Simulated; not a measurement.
## 1,4-phenylene with isocyanide ends, between Au (111) faces with adatoms

Wanted: the relaxed junction, T(E), conductance and thermopower.

Program: an electronic-structure code. Level of theory: DFT PBE, plane waves, PAW; relaxation of a junction, electrodes held but for their tips, in the first sound run; inputs show where later runs differ. Results are calculated unless marked as measured.

## (1) The starting structure

The cell holds 61 atoms: 47 Au, 8 C, 2 N and 4 H. Its edges and angles: a = 8.825 Å, b = 8.825 Å, c = 26.021 Å, α = 90.0°, β = 90.0°, γ = 60.0°. Electrodes: Au (111) 3x3 face with an adatom; the apex atoms were set 11.946 Å apart; the free molecule is [C-]#[N+]c1ccc([N+]#[C-])cc1. Regions: lower lead, 28 atoms (28 Au); bridge, 14 atoms (8 C, 2 N and 4 H); upper lead, 19 atoms (19 Au). The structure is stacked along c, and the current runs across the ab planes.

## (2) Relaxation of the scattering region

The bridge and the electrodes' tips relax, while 45 atoms stay at the lead's spacing, so that the ends still repeat as a lead.

File input.yaml:

```yaml
crystal:
  lattice:
    - [8.8246926292, 0.0, 0.0]
    - [4.4123463146, 7.6424079975, 0.0]
    - [0.0, 0.0, 26.0205370811]
  atoms:
    - { symbol: Au, position: [0.833333333, 0.833333333, 0.0] }
    - { symbol: Au, position: [0.833333333, 0.166666667, 0.0] }
    - { symbol: Au, position: [0.833333333, 0.5, 0.0] }
    - { symbol: Au, position: [0.166666667, 0.833333333, 0.0] }
    - { symbol: Au, position: [0.166666667, 0.166666667, 0.0] }
    - { symbol: Au, position: [0.166666667, 0.5, 0.0] }
    - { symbol: Au, position: [0.5, 0.833333333, 0.0] }
    - { symbol: Au, position: [0.5, 0.166666667, 0.0] }
    - { symbol: Au, position: [0.5, 0.5, 0.0] }
    - { symbol: Au, position: [0.944444444, 0.944444444, 0.092303134] }
    - { symbol: Au, position: [0.944444444, 0.277777778, 0.092303134] }
    - { symbol: Au, position: [0.944444444, 0.611111111, 0.092303134] }
    - { symbol: Au, position: [0.277777778, 0.944444444, 0.092303134] }
    - { symbol: Au, position: [0.277777778, 0.277777778, 0.092303134] }
    - { symbol: Au, position: [0.277777778, 0.611111111, 0.092303134] }
    - { symbol: Au, position: [0.611111111, 0.944444444, 0.092303134] }
    - { symbol: Au, position: [0.611111111, 0.277777778, 0.092303134] }
    - { symbol: Au, position: [0.611111111, 0.611111111, 0.092303134] }
    - { symbol: Au, position: [0.055555556, 0.055555556, 0.184606268] }
    - { symbol: Au, position: [0.055555556, 0.388888889, 0.184606268] }
    - { symbol: Au, position: [0.055555556, 0.722222222, 0.184606268] }
    - { symbol: Au, position: [0.388888889, 0.055555556, 0.184606268] }
    - { symbol: Au, position: [0.388888889, 0.388888889, 0.184606268] }
    - { symbol: Au, position: [0.388888889, 0.722222222, 0.184606268] }
    - { symbol: Au, position: [0.722222222, 0.055555556, 0.184606268] }
    - { symbol: Au, position: [0.722222222, 0.388888889, 0.184606268] }
    - { symbol: Au, position: [0.722222222, 0.722222222, 0.184606268] }
    - { symbol: Au, position: [0.5, 0.5, 0.270448182] }
    - { symbol: C, position: [0.50000236, 0.500001337, 0.348663324] }
    - { symbol: "N", position: [0.500003719, 0.500002107, 0.393696318] }
    - { symbol: C, position: [0.500003931, 0.500002268, 0.447049299] }
    - { symbol: C, position: [0.361791683, 0.500003556, 0.473192855] }
    - { symbol: C, position: [0.361796038, 0.499995516, 0.526807322] }
    - { symbol: C, position: [0.500007463, 0.499996512, 0.552950709] }
    - { symbol: C, position: [0.638217145, 0.500000265, 0.526807143] }
    - { symbol: C, position: [0.638217481, 0.499998803, 0.473192675] }
    - { symbol: "N", position: [0.500007095, 0.499996889, 0.60630369] }
    - { symbol: C, position: [0.500004503, 0.499998026, 0.651336676] }
    - { symbol: H, position: [0.255458394, 0.500010089, 0.452098198] }
    - { symbol: H, position: [0.255469108, 0.499989763, 0.547902115] }
    - { symbol: H, position: [0.74454502, 0.500004444, 0.547901798] }
    - { symbol: H, position: [0.744548711, 0.49999541, 0.452097779] }
    - { symbol: Au, position: [0.5, 0.5, 0.729551818] }
    - { symbol: Au, position: [0.277777778, 0.277777778, 0.815393732] }
    - { symbol: Au, position: [0.277777778, 0.611111111, 0.815393732] }
    - { symbol: Au, position: [0.277777778, 0.944444444, 0.815393732] }
    - { symbol: Au, position: [0.611111111, 0.277777778, 0.815393732] }
    - { symbol: Au, position: [0.611111111, 0.611111111, 0.815393732] }
    - { symbol: Au, position: [0.611111111, 0.944444444, 0.815393732] }
    - { symbol: Au, position: [0.944444444, 0.277777778, 0.815393732] }
    - { symbol: Au, position: [0.944444444, 0.611111111, 0.815393732] }
    - { symbol: Au, position: [0.944444444, 0.944444444, 0.815393732] }
    - { symbol: Au, position: [0.388888889, 0.388888889, 0.907696866] }
    - { symbol: Au, position: [0.388888889, 0.722222222, 0.907696866] }
    - { symbol: Au, position: [0.388888889, 0.055555556, 0.907696866] }
    - { symbol: Au, position: [0.722222222, 0.388888889, 0.907696866] }
    - { symbol: Au, position: [0.722222222, 0.722222222, 0.907696866] }
    - { symbol: Au, position: [0.722222222, 0.055555556, 0.907696866] }
    - { symbol: Au, position: [0.055555556, 0.388888889, 0.907696866] }
    - { symbol: Au, position: [0.055555556, 0.722222222, 0.907696866] }
    - { symbol: Au, position: [0.055555556, 0.055555556, 0.907696866] }
kpoints:
  mp_grid: { grid: [2, 2, 1] }
scf:
  occupations: { method: fermi_dirac, width: 0.1 }
hamiltonian:
  xc: pbe
relax:
  constraints:
    - { sites: [0, 1, 2, 3, 4, 5, 6, 7, 8, 9, 10, 11, 12, 13, 14, 15, 16, 17, 18, 19, 20, 21, 22, 23, 24, 25, 26, 43, 44, 45, 46, 47, 48, 49, 50, 51, 52, 53, 54, 55, 56, 57, 58, 59, 60] }
  f_tol: 0.05
  max_steps: 35
```

Run with:

```console
$ dft run input.yaml --threads 4 --pin off --max-ram 16384MiB --backend cpu --events-out ev --progress --plain --runs-dir out
```

Numbers of over 12 decimals in the logs are rounded to 6 here.

What it wrote:

```text
Warning: the atoms were moved onto the symmetric positions of the space group found under crystal.symmetry.tolerance 1.0e-5 (fractional; no operation is sought that the atoms, as they stand in a round, miss by more than twice it, and no atom is moved by as much as it), and the run uses the moved positions. Before a round's move an operation carried an atom to 1.31e-5 Å from where it should land, the largest such dist [...]
Warning: at least one further symmetry operation maps every atom of the structure, as the run holds it, onto an atom to within 2.14e-5 (fractional), and is not used: no operation is sought that the atoms, as the run holds them, miss by more than 2.00e-5, twice crystal.symmetry.tolerance (1.0e-5). The run uses 2 unitary operations. The run imposes no operation that its atoms and lattice do not hold. Figures that only  [...]
Engine: dft, aarch64-unknown-linux-gnu
Pseudopotentials: kind: paw
Pseudopotential: Au, paw, valence charge 19, recommended cutoff 420 eV (normal), Au.paw
Pseudopotential: C, paw, valence charge 4, recommended cutoff 420 eV (normal), C.paw
Pseudopotential: N, paw, valence charge 5, recommended cutoff 420 eV (normal), N.paw
Pseudopotential: H, paw, valence charge 1, recommended cutoff 420 eV (normal), H.paw
Functional definition: PBE
  parameter kappa = 0.804
  parameter beta = 0.066725
  exchange = pbe_x(kappa = kappa, mu = beta*pi^2/3)
  correlation = pbe_c(beta = beta)
Crystal: 61 atoms, lattice volume = 1754.874 Å³
Basis set: ecut = 420 eV, 34329 PW (Γ), exchange–correlation on 120×120×360 points (8 copies of the dense FFT grid, shifted against one another)
Bands: 564, of which v1, the nominal top of the filled ones, is band 470 counted from 1 (469 counted from 0)
Symmetry: 2 space group operations
Space group: C2 (ITA 5), of the structure as read, at distance tolerance 1.2e-4 Å
k-points: 3 of 4
Non-local potential: Au, projectors of the file, l = 0: 3, l = 1: 2, l = 2: 2, l = 3: 1
Non-local potential: C, projectors of the file, l = 0: 2, l = 1: 2, l = 2: 1
Non-local potential: N, projectors of the file, l = 0: 2, l = 1: 2, l = 2: 1
Non-local potential: H, projectors of the file, l = 0: 2, l = 1: 1
PAW form: soft (Blöchl's): semilocal exchange-correlation on the pseudo side does not see the compensation charge
PAW one-centre angular grid: Au, 590 points (default); XC on 64 Gauss nodes
PAW one-centre angular grid: C, 110 points (default); XC on 64 Gauss nodes
PAW one-centre angular grid: N, 110 points (default); XC on 64 Gauss nodes
PAW one-centre angular grid: H, 110 points (default); XC on 64 Gauss nodes
Initial density: superposition of atomic densities (neutral atoms: chi_scale 0, normalization atom), corrected by the library's trained network
Initial wavefunctions: pseudopotential atomic-orbital guess
Functional: x = pbe(κ = 0.804, μ = 0.219515), c = pbe(β = 0.066725)
SCF iter   1: F=—  HF=-620846.992671 eV  |F-HF|=—  |Δ(HF+E_count)|=         —  Δρ=3.80e-3  dr2=2.15e0  ethr=1.77e-3  ⟨swp⟩=6.3  Hψ=6265  notcnv=0  defer=97
preconditioner: auto → LDOS  [metal: Δε(μ)=0.052 eV  Ē_g=8.879 eV  σ=0.100 eV  W_gap=0.13  n_scr=434 (ndim 8)  ℏωp=21.0 eV  f_vac=0.422  D(μ)=35.45/eV (n_scr^D=224)  β→1.0]
SCF iter   2: F=—  HF=-620847.063333 eV  |F-HF|=—  |Δ(HF+E_count)|=   7.07e-2  Δρ=7.62e-3  dr2=1.18e1  ethr=2.28e-4  ⟨swp⟩=2.3  Hψ=2873  notcnv=0  defer=190  recentre
SCF iter   3: F=—  HF=-620846.770391 eV  |F-HF|=—  |Δ(HF+E_count)|=   2.93e-1  Δρ=2.13e-3  dr2=8.03e-1  ethr=2.28e-4  ⟨swp⟩=2.0  Hψ=2860  notcnv=0  defer=176
SCF iter   4: F=—  HF=-620846.611690 eV  |F-HF|=—  |Δ(HF+E_count)|=   1.59e-1  Δρ=1.35e-3  dr2=1.57e-1  ethr=8.55e-5  ⟨swp⟩=2.0  Hψ=2862  notcnv=0  defer=185
SCF iter   5: F=—  HF=-620846.582536 eV  |F-HF|=—  |Δ(HF+E_count)|=   2.92e-2  Δρ=5.83e-4  dr2=2.97e-2  ethr=1.67e-5  ⟨swp⟩=2.0  Hψ=2388  notcnv=0  defer=185
SCF iter   6: F=—  HF=-620846.579673 eV  |F-HF|=—  |Δ(HF+E_count)|=   2.86e-3  Δρ=1.49e-4  dr2=6.51e-4  ethr=3.16e-6  ⟨swp⟩=2.0  Hψ=2622  notcnv=0  defer=180
SCF iter   7: F=—  HF=-620846.579694 eV  |F-HF|=—  |Δ(HF+E_count)|=   2.11e-5  Δρ=5.93e-5  dr2=5.17e-4  ethr=6.93e-8  ⟨swp⟩=2.0  Hψ=2364  notcnv=0  defer=180
SCF iter   8: F=—  HF=-620846.579667 eV  |F-HF|=—  |Δ(HF+E_count)|=   2.73e-5  Δρ=3.12e-5  dr2=1.11e-4  ethr=5.50e-8  ⟨swp⟩=2.0  Hψ=1814  notcnv=0  defer=180
SCF iter   9: F=-620846.579652 eV  HF=-620846.579658 eV  |F-HF|=6.33e-6  |Δ(HF+E_count)|=   8.73e-6  Δρ=9.00e-6  dr2=7.03e-6  ethr=6.66e-9  ⟨swp⟩=2.0  Hψ=4558  notcnv=0
SCF 1 converged in 9 iterations: F = -620846.579652 eV  dr2 = 7.03e-6
  greatest PAW one-centre occupation: 1.000 electrons in one spin orbital (limit 2), on the Au atom at site 46 (counted from 0), in its partial waves of l = 0
relax step   1: F+E_penalty+E_count = -620846.57965203 eV  Δ(F+E_penalty+E_count) = +0.000e0 eV  max|allowed force component| = 1.671e0 eV/Å  Δτ_max = 0.0000 Å  (9 SCF iters, dr2 threshold 6.25e-5 eV, accepted)
Initial density: handed on by an earlier stage of this run
Initial wavefunctions: those handed on with the density
iter 1 solved again at ethr=4.25e-6 eV; its pass at ethr=3.10e-3 eV (dr2=3.99e-2 eV) is discarded
SCF iter   1: F=—  HF=-620846.654086 eV  |F-HF|=—  |Δ(HF+E_count)|=         —  Δρ=1.39e-3  dr2=4.01e-2  ethr=4.25e-6  ⟨swp⟩=2.0  Hψ=4869  notcnv=0  defer=185
preconditioner: auto → LDOS  [metal: Δε(μ)=0.026 eV  Ē_g=8.717 eV  σ=0.100 eV  W_gap=0.07  n_scr=434 (ndim 8)  ℏωp=21.0 eV  f_vac=0.421  D(μ)=33.58/eV (n_scr^D=188)  β→1.0]
SCF iter   2: F=—  HF=-620846.650145 eV  |F-HF|=—  |Δ(HF+E_count)|=   3.94e-3  Δρ=8.90e-4  dr2=1.51e-2  ethr=4.25e-6  ⟨swp⟩=3.0  Hψ=3128  notcnv=0  defer=185
SCF iter   3: F=—  HF=-620846.646399 eV  |F-HF|=—  |Δ(HF+E_count)|=   3.75e-3  Δρ=2.21e-4  dr2=9.87e-4  ethr=1.61e-6  ⟨swp⟩=3.0  Hψ=3179  notcnv=0  defer=185
SCF iter   4: F=—  HF=-620846.646223 eV  |F-HF|=—  |Δ(HF+E_count)|=   1.76e-4  Δρ=3.66e-5  dr2=4.35e-5  ethr=1.05e-7  ⟨swp⟩=2.0  Hψ=2917  notcnv=0  defer=185
SCF iter   5: F=-620846.646224 eV  HF=-620846.646228 eV  |F-HF|=4.01e-6  |Δ(HF+E_count)|=   4.91e-6  Δρ=1.39e-5  dr2=6.52e-6  ethr=4.64e-9  ⟨swp⟩=4.0  Hψ=5138  notcnv=0
SCF 2 converged in 5 iterations: F = -620846.646224 eV  dr2 = 6.52e-6
relax step   2: F+E_penalty+E_count = -620846.64622434 eV  Δ(F+E_penalty+E_count) = -6.657e-2 eV  max|allowed force component| = 6.566e-1 eV/Å  Δτ_max = 0.0211 Å  (5 SCF iters, dr2 threshold 1.00e-4 eV, accepted)
SCF iter   1: F=—  HF=-620846.667905 eV  |F-HF|=—  |Δ(HF+E_count)|=         —  Δρ=1.11e-3  dr2=3.22e-2  ethr=3.74e-5  ⟨swp⟩=3.7  Hψ=2935  notcnv=0  defer=189
[...]
--- Per-component energies (eV) ---
  E_band       = -20999.345853
  E_kinetic    = 29403.344624
  E_local      = -1178058.998642  (includes V_loc(G=0)·N_el)
  E_nonlocal   = 3814.280979
  E_hartree    = 577244.853293
  E_xc         = -11213.939357
  E_vxc        = -13550.507747  (∫ρ·V_xc dr)
  E_paw        = -457270.954233  (= ΣΔE_a)
  E_vpaw       = -17097.417796  (= ΣTr[D̂ρ^β])
  E_aug_tail   = 0.060527  (compensation charges beyond the density's cutoff)
  E_ewald      = 415235.727547
  E_smearing   = -1.039551  (= −TS)
  E_closure    = -0.000000  (closes the sum)
  Σ components = -620846.664812   (vs F -620846.664812, Δ=0.00e0)
--- Forces (eV/Å), atoms counted from 1 ---
  atom   1  Au     0.00000002     0.00383398    -0.00791307
  atom   2  Au     0.00921300    -0.01457823    -0.00006844
  atom   3  Au     0.00812762     0.00000000     0.00000000
  atom   4  Au    -0.00921307     0.01457846     0.00006843
  atom   5  Au     0.00000002    -0.00383398     0.00791307
  atom   6  Au    -0.00812803     0.00000000     0.00000000
  atom   7  Au     0.00921300     0.01457823     0.00006844
  atom   8  Au    -0.00921307    -0.01457846    -0.00006843
  atom   9  Au     0.00000040     0.00000000     0.00000000
  atom  10  Au    -0.01612334    -0.01090836    -0.22961596
  atom  11  Au    -0.07700197     0.04440460    -0.17820415
  atom  12  Au     0.00000001     0.02014546    -0.22951989
  atom  13  Au     0.00000005    -0.09116988    -0.17392291
  atom  14  Au     0.07700223     0.04440470    -0.17820383
  atom  15  Au    -0.01336079     0.00882818    -0.35930001
  atom  16  Au     0.01612327    -0.01090833    -0.22961583
  atom  17  Au    -0.00000013    -0.01428985    -0.35920867
  atom  18  Au     0.01336079     0.00882831    -0.35929923
  atom  19  Au     0.00437199     0.00367150     0.13414118
  atom  20  Au    -0.00000022    -0.00387564     0.14463752
  atom  21  Au    -0.05712776     0.03217093     0.17507723
  atom  22  Au    -0.00437194     0.00367120     0.13414111
  atom  23  Au    -0.04294249    -0.03276294     0.37531608
  atom  24  Au    -0.00000083     0.06315840     0.37515492
  atom  25  Au    -0.00000003    -0.06319841     0.17018759
  atom  26  Au     0.04294426    -0.03276486     0.37531235
  atom  27  Au     0.05712798     0.03217108     0.17507662
  atom  28  Au     0.00000232     0.00171579     0.00123938
  atom  29  C      0.00000567    -0.00249225     0.00396073
  atom  30  N     -0.00001459     0.00049619    -0.00095179
  atom  31  C      0.00000717    -0.00079955    -0.00713454
  atom  32  C      0.00190072     0.00073903    -0.00104743
  atom  33  C      0.00190072    -0.00073903     0.00104743
  atom  34  C      0.00000717     0.00079955     0.00713454
  atom  35  C     -0.00190187    -0.00076184     0.00104368
  atom  36  C     -0.00190187     0.00076184    -0.00104368
  atom  37  N     -0.00001459    -0.00049619     0.00095179
  atom  38  C      0.00000567     0.00249225    -0.00396073
  atom  39  H     -0.00102865     0.00006512     0.00067264
  atom  40  H     -0.00102865    -0.00006512    -0.00067264
[...]
atom  50  Au     0.05712798    -0.03217108    -0.17507662
  atom  51  Au    -0.00000022     0.00387564    -0.14463752
  atom  52  Au    -0.00437194    -0.00367120    -0.13414111
  atom  53  Au    -0.01336079    -0.00882818     0.35930001
  atom  54  Au    -0.00000013     0.01428985     0.35920867
  atom  55  Au    -0.01612334     0.01090836     0.22961596
  atom  56  Au     0.01336079    -0.00882831     0.35929923
  atom  57  Au    -0.07700197    -0.04440460     0.17820415
  atom  58  Au     0.00000005     0.09116988     0.17392291
  atom  59  Au     0.00000001    -0.02014546     0.22951989
  atom  60  Au     0.07700223    -0.04440470     0.17820383
  atom  61  Au     0.01612327     0.01090833     0.22961583
  max |Σ_I F_I| component: 9.73e-7 eV/Å
--- Relaxed structure (5 steps of the walk, 5 accepted, 0 SCFs on fresh bases) ---
  F+E_penalty+E_count = -620846.66481208 eV   max|allowed force component| = 7.135e-3 eV/Å
  atoms:
    - { symbol: Au, position: [0.833333, 0.833333, -4.902726684164433e-17] }
    - { symbol: Au, position: [0.833333, 0.166667, -4.902726684164433e-17] }
    - { symbol: Au, position: [0.833333, 0.5, -4.902726684164433e-17] }
    - { symbol: Au, position: [0.166666667, 0.833333, -4.902726684164433e-17] }
    - { symbol: Au, position: [0.166667, 0.166667, -4.902726684164433e-17] }
    - { symbol: Au, position: [0.166667, 0.5, -4.902726684164433e-17] }
    - { symbol: Au, position: [0.500000, 0.833333, -4.902726684164433e-17] }
    - { symbol: Au, position: [0.5, 0.166667, -4.902726684164433e-17] }
    - { symbol: Au, position: [0.5, 0.5, -4.902726684164433e-17] }
    - { symbol: Au, position: [0.9444444445, 0.944444, 0.092303] }
    - { symbol: Au, position: [0.944444444, 0.277778, 0.092303] }
    - { symbol: Au, position: [0.9444444445, 0.611111, 0.092303] }
    - { symbol: Au, position: [0.277778, 0.944444, 0.092303] }
    - { symbol: Au, position: [0.277778, 0.277778, 0.092303] }
    - { symbol: Au, position: [0.277777778, 0.611111, 0.092303] }
    - { symbol: Au, position: [0.611111, 0.944444, 0.092303] }
    - { symbol: Au, position: [0.611111111, 0.277778, 0.092303] }
    - { symbol: Au, position: [0.611111111, 0.611111, 0.092303] }
    - { symbol: Au, position: [0.055556, 0.055556, 0.184606268] }
    - { symbol: Au, position: [0.055556, 0.388889, 0.184606268] }
    - { symbol: Au, position: [0.055556, 0.722222, 0.184606268] }
    - { symbol: Au, position: [0.388889, 0.055556, 0.184606268] }
    - { symbol: Au, position: [0.388889, 0.388889, 0.184606268] }
    - { symbol: Au, position: [0.388889, 0.722222, 0.184606268] }
    - { symbol: Au, position: [0.722222, 0.055556, 0.184606268] }
    - { symbol: Au, position: [0.722222, 0.388889, 0.184606268] }
    - { symbol: Au, position: [0.722222, 0.722222, 0.184606268] }
    - { symbol: Au, position: [0.498665, 0.502669, 0.271492] }
    - { symbol: C, position: [0.499372, 0.501259, 0.347446] }
    - { symbol: N, position: [0.499600, 0.500805, 0.392991] }
    - { symbol: C, position: [0.499806, 0.500393, 0.445925] }
    - { symbol: C, position: [0.362028, 0.500185, 0.473315] }
    - { symbol: C, position: [0.362213, 0.499815, 0.526685] }
    - { symbol: C, position: [0.500199, 0.499607, 0.554075] }
    - { symbol: C, position: [0.637976, 0.499815, 0.526685] }
    - { symbol: C, position: [0.637792, 0.500185, 0.473315] }
    - { symbol: N, position: [0.500405, 0.499195, 0.607009] }
    - { symbol: C, position: [0.500630, 0.498741, 0.652554] }
    - { symbol: H, position: [0.255471, 0.500333, 0.452177] }
    - { symbol: H, position: [0.255804, 0.499667, 0.547823] }
    - { symbol: H, position: [0.744533, 0.499667, 0.547823] }
    - { symbol: H, position: [0.744200, 0.500333, 0.452177] }
    - { symbol: Au, position: [0.501335, 0.497331, 0.728508] }
    - { symbol: Au, position: [0.277778, 0.277778, 0.815394] }
    - { symbol: Au, position: [0.277777778, 0.611111, 0.815394] }
    - { symbol: Au, position: [0.277778, 0.944444, 0.815394] }
    - { symbol: Au, position: [0.611111111, 0.277778, 0.815394] }
    - { symbol: Au, position: [0.611111111, 0.611111, 0.815394] }
    - { symbol: Au, position: [0.611111, 0.944444, 0.815394] }
    - { symbol: Au, position: [0.944444444, 0.277778, 0.815394] }
    - { symbol: Au, position: [0.9444444445, 0.611111, 0.815394] }
    - { symbol: Au, position: [0.9444444445, 0.944444, 0.815394] }
    - { symbol: Au, position: [0.388889, 0.388889, 0.907696866] }
    - { symbol: Au, position: [0.388889, 0.722222, 0.907696866] }
    - { symbol: Au, position: [0.388889, 0.055556, 0.907696866] }
    - { symbol: Au, position: [0.722222, 0.388889, 0.907696866] }
    - { symbol: Au, position: [0.722222, 0.722222, 0.907696866] }
    - { symbol: Au, position: [0.722222, 0.055556, 0.907696866] }
    - { symbol: Au, position: [0.055556, 0.388889, 0.907696866] }
    - { symbol: Au, position: [0.055556, 0.722222, 0.907696866] }
    - { symbol: Au, position: [0.055556, 0.055556, 0.907696866] }
[key lines of the parts left out:]
SCF converged after 4 iterations
Free energy (F): -620846.664812 eV
Fermi energy:    7.775179 eV
```

The job ended after 6.2 min (4 threads of Arm Neoverse V1, shared host; peak memory 10 GiB; 24 min of CPU time).

This run has no spin polarisation although its electron count is odd.

Relaxation path:

```tsv
step	energy less that of the first step (eV)	largest force component (eV/Å)
1	0.0000	1.6713
2	-0.0666	0.6566
3	-0.0843	0.1339
4	-0.0851	0.0605
5	-0.0852	0.0071
```

Forces are held to the 2 operations that the run works with; a distortion that breaks them can't arise in this run.

The atoms that moved most (Å):

```tsv
atom	dx	dy	dz	length
Au28	0.000	0.020	0.027	0.034
Au43	0.000	-0.020	-0.027	0.034
C29	0.000	0.010	-0.032	0.033
C38	0.000	-0.010	0.032	0.033
C31	0.000	0.003	-0.029	0.029
C34	0.000	-0.003	0.029	0.029
N30	0.000	0.006	-0.018	0.019
N37	0.000	-0.006	0.018	0.019
```

Numbers from this step:

```
energy at zero smearing : -620846.1450 eV
```

The largest force component on a free atom ends at 0.007 eV/Å, under the limit of 0.05. The apex atoms end 11.89 Å apart, and their nearest bridge atoms lie at 1.98 Å (Au–C) and 1.98 Å (Au–C).

[end of part 1 of 3]

[Logs are printed without paths, hosts, clocks, repeated set-up lines and the standing remarks that a program may print on its own settings, such as how far it seeks lower states.]

[Hosts, paths, dates, database ids (printed as entryN), source tags and the programs' standing remarks are cut or masked in the printed files.]
